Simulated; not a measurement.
# A defect in a wire: Nb wire along [111], 2 atoms a period, vacancy of one Nb

Wanted: the relaxed defect and the transmission past it, beside the channels of the perfect wire.

Main program and level: unnamed code; DFT PBE, plane waves, PAW; relaxation of a wire's period, in the first sound run; inputs show where later runs differ.

## (1) Starting point

The cell holds 2 atoms: 2 Nb. Its edges and angles: a = 9.141 Å, b = 8.151 Å, c = 2.867 Å, α = 90.0°, β = 90.0°, γ = 90.0°. Vacuum lies along a and b. The structure's axis is c.

## (2) The relaxed wire

Band widths follow the bond lengths, so the wire is relaxed first. The atoms and the third cell vector are free; the box across stays fixed as vacuum. A Fermi-Dirac smearing is set since the result may be a metal. The pressure printed is a third of the stress's trace over the whole box, vacuum included; only the stress along the axis is relaxed.

File input.yaml:

```yaml
crystal:
  lattice:
    - [9.141, 0.0, 0.0]
    - [0.0, 8.151, 0.0]
    - [0.0, 0.0, 2.8665440865]
  atoms:
    - { symbol: Nb, position: [0.371950552, 0.417126733, 0.0] }
    - { symbol: Nb, position: [0.627997314, 0.582910298, 0.666666667] }
kpoints:
  mp_grid: { grid: [1, 1, 28] }
scf:
  occupations: { method: fermi_dirac, width: 0.05 }
hamiltonian:
  xc: pbe
relax:
  cell: { fix: [a, b, alpha, beta, gamma] }
  max_steps: 60
```

The run is started by

```bash
dft run input.yaml --threads 4 --pin off --max-ram 16384MiB --backend cpu --events-out ev --progress --plain --runs-dir out
```

Numbers of over 12 decimals in the logs are rounded to 6 here.

The log of the run:

```text
Engine: dft, aarch64-unknown-linux-gnu
Pseudopotentials: kind: paw
Pseudopotential: Nb, paw, valence charge 13, recommended cutoff 420 eV (normal), Nb.paw
Functional definition: PBE
  parameter kappa = 0.804
  parameter beta = 0.066725
  exchange = pbe_x(kappa = kappa, mu = beta*pi^2/3)
  correlation = pbe_c(beta = beta)
Crystal: 2 atoms, lattice volume = 213.581 Å³
Basis set: ecut = 420 eV, 4189 PW (Γ), exchange–correlation on 128×120×40 points (8 copies of the dense FFT grid, shifted against one another)
Bands: 17, of which v1, the nominal top of the filled ones, is band 13 counted from 1 (12 counted from 0)
Symmetry: 2 space group operations
Space group: P-1 (ITA 2), of the structure as read, at distance tolerance 6.0e-5 Å
k-points: 15 of 28
Non-local potential: Nb, projectors of the file, l = 0: 3, l = 1: 2, l = 2: 2, l = 3: 1
PAW form: soft (Blöchl's): semilocal exchange-correlation on the pseudo side does not see the compensation charge
PAW one-centre angular grid: Nb, 590 points (default); XC on 64 Gauss nodes
Initial density: superposition of atomic densities (neutral atoms: chi_scale 0, normalization atom), corrected by the library's trained network
Initial wavefunctions: pseudopotential atomic-orbital guess
Functional: x = pbe(κ = 0.804, μ = 0.219515), c = pbe(β = 0.066725)
SCF iter   1: F=—  HF=-9097.145531 eV  |F-HF|=—  |Δ(HF+E_count)|=         —  Δρ=5.73e-3  dr2=4.34e-2  ethr=1.77e-3  ⟨swp⟩=5.2  Hψ=1178  notcnv=0
preconditioner: auto → LDOS  [metal: Δε(μ)=0.008 eV  Ē_g=1.791 eV  σ=0.050 eV  W_gap=0.04  n_scr=20 (ndim 8)  ℏωp=8.0 eV  f_vac=0.548  D(μ)=5.57/eV (n_scr^D=26)  β→1.0]
SCF iter   2: F=—  HF=-9097.149724 eV  |F-HF|=—  |Δ(HF+E_count)|=   4.19e-3  Δρ=2.60e-3  dr2=1.68e-2  ethr=1.67e-4  ⟨swp⟩=2.5  Hψ=594  notcnv=0
SCF iter   3: F=—  HF=-9097.146811 eV  |F-HF|=—  |Δ(HF+E_count)|=   2.91e-3  Δρ=6.66e-4  dr2=2.56e-3  ethr=6.47e-5  ⟨swp⟩=2.5  Hψ=485  notcnv=0
SCF iter   4: F=—  HF=-9097.146755 eV  |F-HF|=—  |Δ(HF+E_count)|=   5.56e-5  Δρ=3.18e-4  dr2=2.88e-4  ethr=9.83e-6  ⟨swp⟩=2.2  Hψ=370  notcnv=0
SCF iter   5: F=—  HF=-9097.146776 eV  |F-HF|=—  |Δ(HF+E_count)|=   2.09e-5  Δρ=6.83e-5  dr2=3.23e-5  ethr=1.11e-6  ⟨swp⟩=2.3  Hψ=364  notcnv=0
SCF iter   6: F=—  HF=-9097.146870 eV  |F-HF|=—  |Δ(HF+E_count)|=   9.33e-5  Δρ=2.31e-5  dr2=2.78e-6  ethr=1.24e-7  ⟨swp⟩=2.0  Hψ=327  notcnv=0
SCF iter   7: F=—  HF=-9097.146870 eV  |F-HF|=—  |Δ(HF+E_count)|=   7.62e-7  Δρ=7.91e-6  dr2=2.00e-7  ethr=1.07e-8  ⟨swp⟩=2.3  Hψ=434  notcnv=0
SCF iter   8: F=-9097.146871 eV  HF=-9097.146871 eV  |F-HF|=7.04e-9  |Δ(HF+E_count)|=   6.76e-8  Δρ=2.13e-6  dr2=1.39e-8  ethr=3.85e-10  ⟨swp⟩=4.7  Hψ=939  notcnv=0
SCF 1 converged in 8 iterations: F = -9097.146871 eV  dr2 = 1.39e-8
  greatest PAW one-centre occupation: 0.998 electrons in one spin orbital (limit 2), on the Nb atom at site 1 (counted from 0), in its partial waves of l = 0
relax step   1: F+E_penalty+E_count = -9097.14687055 eV  Δ(F+E_penalty+E_count) = +0.000e0 eV  max|allowed force component| = 2.665e0 eV/Å  Δτ_max = 0.0000 Å  P = -4.857 GPa  Ω = 213.581 Å³  fix = [a, b, alpha, beta, gamma]  reactions: a -4.626, b -1.805 GPa; alpha +0.073, beta +0.145, gamma +2.675 GPa/rad  (8 SCF iters, dr2 threshold 1.00e-7 eV, accepted)
Crystal: 2 atoms, lattice volume = 208.669 Å³
Basis set: ecut = 420 eV, 4105 PW (Γ), exchange–correlation on 128×120×40 points (8 copies of the dense FFT grid, shifted against one another)
Initial density: handed on by an earlier stage of this run
Initial wavefunctions: those handed on with the density
iter 1 solved again at ethr=1.45e-3 eV; its pass at ethr=3.10e-3 eV (dr2=3.76e-1 eV) is discarded
SCF iter   1: F=—  HF=-9098.543816 eV  |F-HF|=—  |Δ(HF+E_count)|=         —  Δρ=1.23e-2  dr2=3.83e-1  ethr=1.45e-3  ⟨swp⟩=1.0  Hψ=1879  notcnv=0
preconditioner: auto → LDOS  [metal: Δε(μ)=0.171 eV  Ē_g=2.373 eV  σ=0.050 eV  W_gap=0.48  n_scr=20 (ndim 8)  ℏωp=8.1 eV  f_vac=0.567  D(μ)=5.08/eV (n_scr^D=26)  β→1.0]
SCF iter   2: F=—  HF=-9098.556945 eV  |F-HF|=—  |Δ(HF+E_count)|=   1.31e-2  Δρ=8.21e-3  dr2=4.10e-1  ethr=1.45e-3  ⟨swp⟩=3.7  Hψ=595  notcnv=0
SCF iter   3: F=—  HF=-9098.491109 eV  |F-HF|=—  |Δ(HF+E_count)|=   6.58e-2  Δρ=2.23e-3  dr2=2.59e-2  ethr=1.45e-3  ⟨swp⟩=2.0  Hψ=472  notcnv=0
SCF iter   4: F=—  HF=-9098.488593 eV  |F-HF|=—  |Δ(HF+E_count)|=   2.52e-3  Δρ=5.90e-4  dr2=8.67e-4  ethr=9.97e-5  ⟨swp⟩=2.1  Hψ=416  notcnv=0
SCF iter   5: F=—  HF=-9098.488853 eV  |F-HF|=—  |Δ(HF+E_count)|=   2.60e-4  Δρ=1.64e-4  dr2=8.98e-5  ethr=3.33e-6  ⟨swp⟩=2.2  Hψ=428  notcnv=0
SCF iter   6: F=—  HF=-9098.489030 eV  |F-HF|=—  |Δ(HF+E_count)|=   1.77e-4  Δρ=3.83e-5  dr2=9.06e-6  ethr=3.45e-7  ⟨swp⟩=2.0  Hψ=334  notcnv=0
SCF iter   7: F=—  HF=-9098.489032 eV  |F-HF|=—  |Δ(HF+E_count)|=   1.53e-6  Δρ=1.73e-5  dr2=1.12e-6  ethr=3.48e-8  ⟨swp⟩=2.1  Hψ=344  notcnv=0
SCF iter   8: F=-9098.489032 eV  HF=-9098.489032 eV  |F-HF|=3.31e-8  |Δ(HF+E_count)|=   3.07e-7  Δρ=4.65e-6  dr2=7.45e-8  ethr=7.69e-10  ⟨swp⟩=5.0  Hψ=966  notcnv=0
SCF 2 converged in 8 iterations: F = -9098.489032 eV  dr2 = 7.45e-8
relax step   2: F+E_penalty+E_count = -9098.48903199 eV  Δ(F+E_penalty+E_count) = -1.342e0 eV  max|allowed force component| = 2.282e0 eV/Å  Δτ_max = 0.1950 Å  P = -3.108 GPa  Ω = 208.669 Å³  energy of the carried Pulay correction = +1.332e-4 eV  fix = [a, b, alpha, beta, gamma]  reactions: a -3.473, b -1.449 GPa; alpha -0.002, beta +0.012, gamma +2.030 GPa/rad  (8 SCF iters, dr2 threshold 2.00e-7 eV, accepted)
Crystal: 2 atoms, lattice volume = 206.853 Å³
Basis set: ecut = 420 eV, 4069 PW (Γ), exchange–correlation on 128×120×40 points (8 copies of the dense FFT grid, shifted against one another)
iter 1 solved again at ethr=2.58e-3 eV; its pass at ethr=3.10e-3 eV (dr2=6.72e-1 eV) is discarded
SCF iter   1: F=—  HF=-9099.196521 eV  |F-HF|=—  |Δ(HF+E_count)|=         —  Δρ=1.45e-2  dr2=6.83e-1  ethr=2.58e-3  ⟨swp⟩=1.0  Hψ=1915  notcnv=0
preconditioner: auto → LDOS  [insulator: Δε(μ)=0.235 eV  Ē_g=3.168 eV  σ=0.050 eV  W_gap=0.65  n_scr=20 (ndim 8)  ℏωp=8.2 eV  f_vac=0.592  D(μ)=1.15/eV (n_scr^D=4)  ε∞_Penn≈7.6  β→1.0]
SCF iter   2: F=—  HF=-9099.145832 eV  |F-HF|=—  |Δ(HF+E_count)|=   5.07e-2  Δρ=1.07e-2  dr2=5.41e-1  ethr=2.58e-3  ⟨swp⟩=3.6  Hψ=608  notcnv=0
SCF iter   3: F=—  HF=-9099.055282 eV  |F-HF|=—  |Δ(HF+E_count)|=   9.06e-2  Δρ=2.36e-3  dr2=3.60e-2  ethr=2.08e-3  ⟨swp⟩=2.1  Hψ=500  notcnv=0
SCF iter   4: F=—  HF=-9099.049449 eV  |F-HF|=—  |Δ(HF+E_count)|=   5.83e-3  Δρ=6.73e-4  dr2=1.96e-3  ethr=1.38e-4  ⟨swp⟩=2.1  Hψ=418  notcnv=0
SCF iter   5: F=—  HF=-9099.049316 eV  |F-HF|=—  |Δ(HF+E_count)|=   1.33e-4  Δρ=1.98e-4  dr2=9.13e-5  ethr=7.54e-6  ⟨swp⟩=2.6  Hψ=409  notcnv=0
SCF iter   6: F=—  HF=-9099.049468 eV  |F-HF|=—  |Δ(HF+E_count)|=   1.52e-4  Δρ=6.47e-5  dr2=1.20e-5  ethr=3.51e-7  ⟨swp⟩=2.6  Hψ=426  notcnv=0
SCF iter   7: F=—  HF=-9099.049470 eV  |F-HF|=—  |Δ(HF+E_count)|=   2.03e-6  Δρ=1.88e-5  dr2=9.30e-7  ethr=4.61e-8  ⟨swp⟩=2.0  Hψ=422  notcnv=0
SCF iter   8: F=-9099.049471 eV  HF=-9099.049471 eV  |F-HF|=1.66e-8  |Δ(HF+E_count)|=   4.82e-7  Δρ=5.75e-6  dr2=1.07e-7  ethr=7.69e-10  ⟨swp⟩=6.0  Hψ=974  notcnv=0
SCF 3 converged in 8 iterations: F = -9099.049471 eV  dr2 = 1.07e-7
relax step   3: F+E_penalty+E_count = -9099.04947074 eV  Δ(F+E_penalty+E_count) = -5.604e-1 eV  max|allowed force component| = 7.923e-1 eV/Å  Δτ_max = 0.1949 Å  P = +0.825 GPa  Ω = 206.853 Å³  energy of the carried Pulay correction = +1.832e-4 eV  fix = [a, b, alpha, beta, gamma]  reactions: a +0.900, b +0.066 GPa; alpha +0.293, beta +0.528, gamma -0.609 GPa/rad  (8 SCF iters, dr2 threshold 2.00e-7 eV, accepted)
[...]
relax step   4: F+E_penalty+E_count = -9099.06796917 eV  Δ(F+E_penalty+E_count) = -1.850e-2 eV  max|allowed force component| = 5.685e-1 eV/Å  Δτ_max = 0.0557 Å  P = -0.501 GPa  Ω = 207.536 Å³  energy of the carried Pulay correction = +1.643e-4 eV  fix = [a, b, alpha, beta, gamma]  reactions: a -0.842, b -0.542 GPa; alpha -0.069, beta -0.096, gamma +0.433 GPa/rad  (7 SCF iters, dr2 threshold 2.00e-7 eV, accepted)
[...]
relax step   5: F+E_penalty+E_count = -9099.08042825 eV  Δ(F+E_penalty+E_count) = -1.246e-2 eV  max|allowed force component| = 2.404e-1 eV/Å  Δτ_max = 0.0387 Å  P = -0.062 GPa  Ω = 208.977 Å³  energy of the carried Pulay correction = +1.247e-4 eV  fix = [a, b, alpha, beta, gamma]  reactions: a -0.139, b -0.299 GPa; alpha -0.186, beta -0.292, gamma +0.014 GPa/rad  (7 SCF iters, dr2 threshold 2.00e-7 eV, accepted)
[...]
relax step   6: F+E_penalty+E_count = -9099.08726055 eV  Δ(F+E_penalty+E_count) = -6.832e-3 eV  max|allowed force component| = 6.874e-2 eV/Å  Δτ_max = 0.0218 Å  P = -0.071 GPa  Ω = 209.088 Å³  energy of the carried Pulay correction = +1.217e-4 eV  fix = [a, b, alpha, beta, gamma]  reactions: a -0.139, b -0.297 GPa; alpha -0.055, beta -0.069, gamma +0.009 GPa/rad  (6 SCF iters, dr2 threshold 2.00e-7 eV, accepted)
[...]
relax step   7: F+E_penalty+E_count = -9099.09116221 eV  Δ(F+E_penalty+E_count) = -3.902e-3 eV  max|allowed force component| = 2.267e-2 eV/Å  Δτ_max = 0.1344 Å  P = -0.127 GPa  Ω = 209.906 Å³  energy of the carried Pulay correction = +9.934e-5 eV  fix = [a, b, alpha, beta, gamma]  reactions: a -0.136, b -0.324 GPa; alpha +0.005, beta +0.018, gamma +0.020 GPa/rad  (7 SCF iters, dr2 threshold 2.00e-7 eV, accepted)
[...]
relax step   8: F+E_penalty+E_count = -9099.09171224 eV  Δ(F+E_penalty+E_count) = -5.500e-4 eV  max|allowed force component| = 1.445e-2 eV/Å  Δτ_max = 0.0501 Å  P = -0.153 GPa  Ω = 210.548 Å³  energy of the carried Pulay correction = +8.187e-5 eV  fix = [a, b, alpha, beta, gamma]  reactions: a -0.118, b -0.319 GPa; alpha -0.016, beta -0.010, gamma +0.008 GPa/rad  (7 SCF iters, dr2 threshold 3.21e-8 eV, accepted)
[...]
relax step   9: F+E_penalty+E_count = -9099.09180615 eV  Δ(F+E_penalty+E_count) = -9.391e-5 eV  max|allowed force component| = 1.930e-3 eV/Å  Δτ_max = 0.0223 Å  P = -0.144 GPa  Ω = 210.431 Å³  energy of the carried Pulay correction = +8.505e-5 eV  fix = [a, b, alpha, beta, gamma]  reactions: a -0.116, b -0.320 GPa; alpha -0.003, beta +0.003, gamma +0.008 GPa/rad  (7 SCF iters, dr2 threshold 1.30e-8 eV, accepted)
Initial wavefunctions: pseudopotential atomic-orbital guess (no wavefunctions were taken with the density)
iter 1 solved again at ethr=3.88e-7 eV; its pass at ethr=3.10e-3 eV (dr2=1.01e-4 eV) is discarded
SCF iter   1: F=—  HF=-9099.091626 eV  |F-HF|=—  |Δ(HF+E_count)|=         —  Δρ=1.28e-5  dr2=5.23e-8  ethr=3.88e-7  ⟨swp⟩=3.9  Hψ=2053  notcnv=0
eigensolver tolerance schedule: the retry pair's looser diagonalisation over-reported the residual by 1926.45 of it (diagonalisation noise at 0.32 of the residual, at the tolerance the schedule requests for it); recorded, not acted on — ethr = c·dr2/N_el stays at c = 1.0e-1
preconditioner: auto → LDOS  [insulator: Δε(μ)=0.220 eV  Ē_g=2.876 eV  σ=0.050 eV  W_gap=0.68  n_scr=20 (ndim 8)  ℏωp=8.1 eV  f_vac=0.601  D(μ)=1.41/eV (n_scr^D=8)  ε∞_Penn≈8.9  β→1.0]
SCF iter   2: F=—  HF=-9099.091700 eV  |F-HF|=—  |Δ(HF+E_count)|=   7.45e-5  Δρ=2.08e-6  dr2=1.64e-8  ethr=2.01e-10  ⟨swp⟩=3.1  Hψ=529  notcnv=0
SCF iter   3: F=—  HF=-9099.091700 eV  |F-HF|=—  |Δ(HF+E_count)|=   2.13e-9  Δρ=1.07e-6  dr2=5.88e-9  ethr=6.31e-11  ⟨swp⟩=2.0  Hψ=393  notcnv=0
SCF iter   4: F=—  HF=-9099.091700 eV  |F-HF|=—  |Δ(HF+E_count)|=   1.07e-9  Δρ=2.64e-7  dr2=1.91e-10  ethr=2.26e-11  ⟨swp⟩=2.3  Hψ=367  notcnv=0
SCF iter   5: F=-9099.091700 eV  HF=-9099.091700 eV  |F-HF|=7.28e-12  |Δ(HF+E_count)|=  1.64e-11  Δρ=7.52e-8  dr2=1.67e-11  ethr=1.00e-12  ⟨swp⟩=5.1  Hψ=1391  notcnv=0
SCF 10 converged in 5 iterations: F = -9099.091700 eV  dr2 = 1.67e-11
relax step  10: F+E_penalty+E_count = -9099.09170042 eV  Δ(F+E_penalty+E_count) = +1.057e-4 eV  max|allowed force component| = 1.931e-3 eV/Å  Δτ_max = 0.0000 Å  P = -0.143 GPa  Ω = 210.431 Å³  fix = [a, b, alpha, beta, gamma]  reactions: a -0.115, b -0.319 GPa; alpha -0.003, beta +0.003, gamma +0.007 GPa/rad  stress off target by 4.97e-3 GPa on what of the cell is left free  SCF on the basis re-selected at this cell (its energy is not comparable with the rows above)  (5 SCF iters)
basis re-selected at this cell: Δ(F+E_penalty+E_count) = +1.057e-4 eV, ΔP = +0.001 GPa vs the last step (what re-selecting the basis moved, of the pressure what is left beyond the Pulay correction that the steps carried, after the strain that the cell walked since its last selection, with what the two solves' SCF thresholds leave and, on support functions, any second-order correction that the steps lacked; it is no m [...]
SCF converged after 5 iterations
Free energy (F): -9099.091700 eV
Harris-Foulkes:  -9099.091700 eV  (|F-HF|=7.28e-12)
Internal energy: -9099.079237 eV  (E = F + TS)
E sigma→0 (E₀):  -9099.085469 eV
Entropy (-TS):   -0.012463 eV (-6.232 meV/atom)
Fermi energy:    0.319870 eV
--- Per-component energies (eV) ---
  E_band       = -595.829875
  E_kinetic    = 790.822568
  E_local      = -6087.221790  (includes V_loc(G=0)·N_el)
  E_nonlocal   = 248.623522
  E_hartree    = 2545.200909
  E_xc         = -346.544165
  E_vxc        = -419.729798  (∫ρ·V_xc dr)
  E_paw        = -6149.575681  (= ΣΔE_a)
  E_vpaw       = -218.726370  (= ΣTr[D̂ρ^β])
  E_aug_tail   = 0.000014  (compensation charges beyond the density's cutoff)
  E_ewald      = -100.384614
  E_smearing   = -0.012463  (= −TS)
  E_closure    = -0.000000  (closes the sum)
  Σ components = -9099.091700   (vs F -9099.091700, Δ=0.00e0)
--- Forces (eV/Å), atoms counted from 1 ---
  atom   1  Nb     0.00177953     0.00087985    -0.00193122
  atom   2  Nb    -0.00177953    -0.00087985     0.00193122
  max |Σ_I F_I| component: 0.00e0 eV/Å
--- Stress (GPa, compression-positive) ---
       -0.115172      -0.007064      -0.003291
       -0.007064      -0.318565       0.002968
       -0.003291       0.002968       0.004973
  P = ⅓ Tr σ = -0.1429 GPa (-1.429 kbar)
--- Relaxed structure (9 steps of the walk, 9 accepted, 1 SCFs on fresh bases) ---
  F+E_penalty+E_count = -9099.09170042 eV   max|allowed force component| = 1.931e-3 eV/Å   (the final SCF, on the basis selected at the relaxed cell)
  cell:  # Å, volume = 210.4309 Å³
    - [9.141, 0, 0]
    - [0, 8.151, 0]
    - [0, 0, 2.824261]
  atoms:
    - { symbol: Nb, position: [0.421597, 0.418562, 0.017102] }
    - { symbol: Nb, position: [0.578350, 0.581475, 0.649565] }
```

Run time: 8.5 s. Hardware: 4 threads of Arm Neoverse V1, shared host; peak memory 0.54 GiB.

Step by step:

| step | energy less that of the first step (eV) | largest force component (eV/Å) | pressure (GPa) | volume (Å³) |
| --- | --- | --- | --- | --- |
| 1 | 0.0000 | 2.6654 | -4.86 | 213.58 |
| 2 | -1.3422 | 2.2816 | -3.11 | 208.67 |
| 3 | -1.9026 | 0.7923 | 0.83 | 206.85 |
| 4 | -1.9211 | 0.5685 | -0.50 | 207.54 |
| 5 | -1.9336 | 0.2404 | -0.06 | 208.98 |
| 6 | -1.9404 | 0.0687 | -0.07 | 209.09 |
| 7 | -1.9443 | 0.0227 | -0.13 | 209.91 |
| 8 | -1.9448 | 0.0144 | -0.15 | 210.55 |
| 9 | -1.9449 | 0.0019 | -0.14 | 210.43 |
| 10* | -1.9448 | 0.0019 | -0.14 | 210.43 |

Relaxation steps marked * repeat the geometry before them on a plane-wave basis chosen anew for their cell, so energy and pressure can jump there.

The run keeps the 2 symmetry operations that it works with, so distortions that break them were not tested.

| cell as run | before | after | change |
| --- | --- | --- | --- |
| c (Å) | 2.867 | 2.824 | -1.5 % |

The atoms that moved most (Å, along periodic axes as changes of fractional coordinates times the final cell, across vacuum about the mean position):

```
atom      dx      dy      dz  length
 Nb1   0.454   0.012   0.048   0.457
 Nb2  -0.454  -0.012  -0.048   0.457
```

The relaxed structure:

```cif
data_structure
_symmetry_space_group_name_H-M 'P 1'
_symmetry_Int_Tables_number 1
_cell_length_a 9.1410
_cell_length_b 8.1510
_cell_length_c 2.8243
_cell_angle_alpha 90.000
_cell_angle_beta 90.000
_cell_angle_gamma 90.000
_cell_volume 210.43
loop_
_atom_site_label
_atom_site_type_symbol
_atom_site_fract_x
_atom_site_fract_y
_atom_site_fract_z
_atom_site_occupancy
Nb1 Nb 0.42160 0.41856 0.01710 1
Nb2 Nb 0.57835 0.58148 0.64956 1
```

Numbers from this step:

| Quantity | Value |
| --- | --- |
| energy at zero smearing | -9099.0855 eV |
| cell length along the wire | 2.824 Å |

The cell's length comes to 2.824 Å with spin left out.

(Continued in part 2 of 3.)

[Logs are printed without paths, hosts, clocks, repeated set-up lines and the standing remarks that a program may print on its own settings, such as how far it seeks lower states.]

[Hosts, paths, dates, database ids (printed as entryN), source tags and the programs' standing remarks are cut or masked in the printed files.]
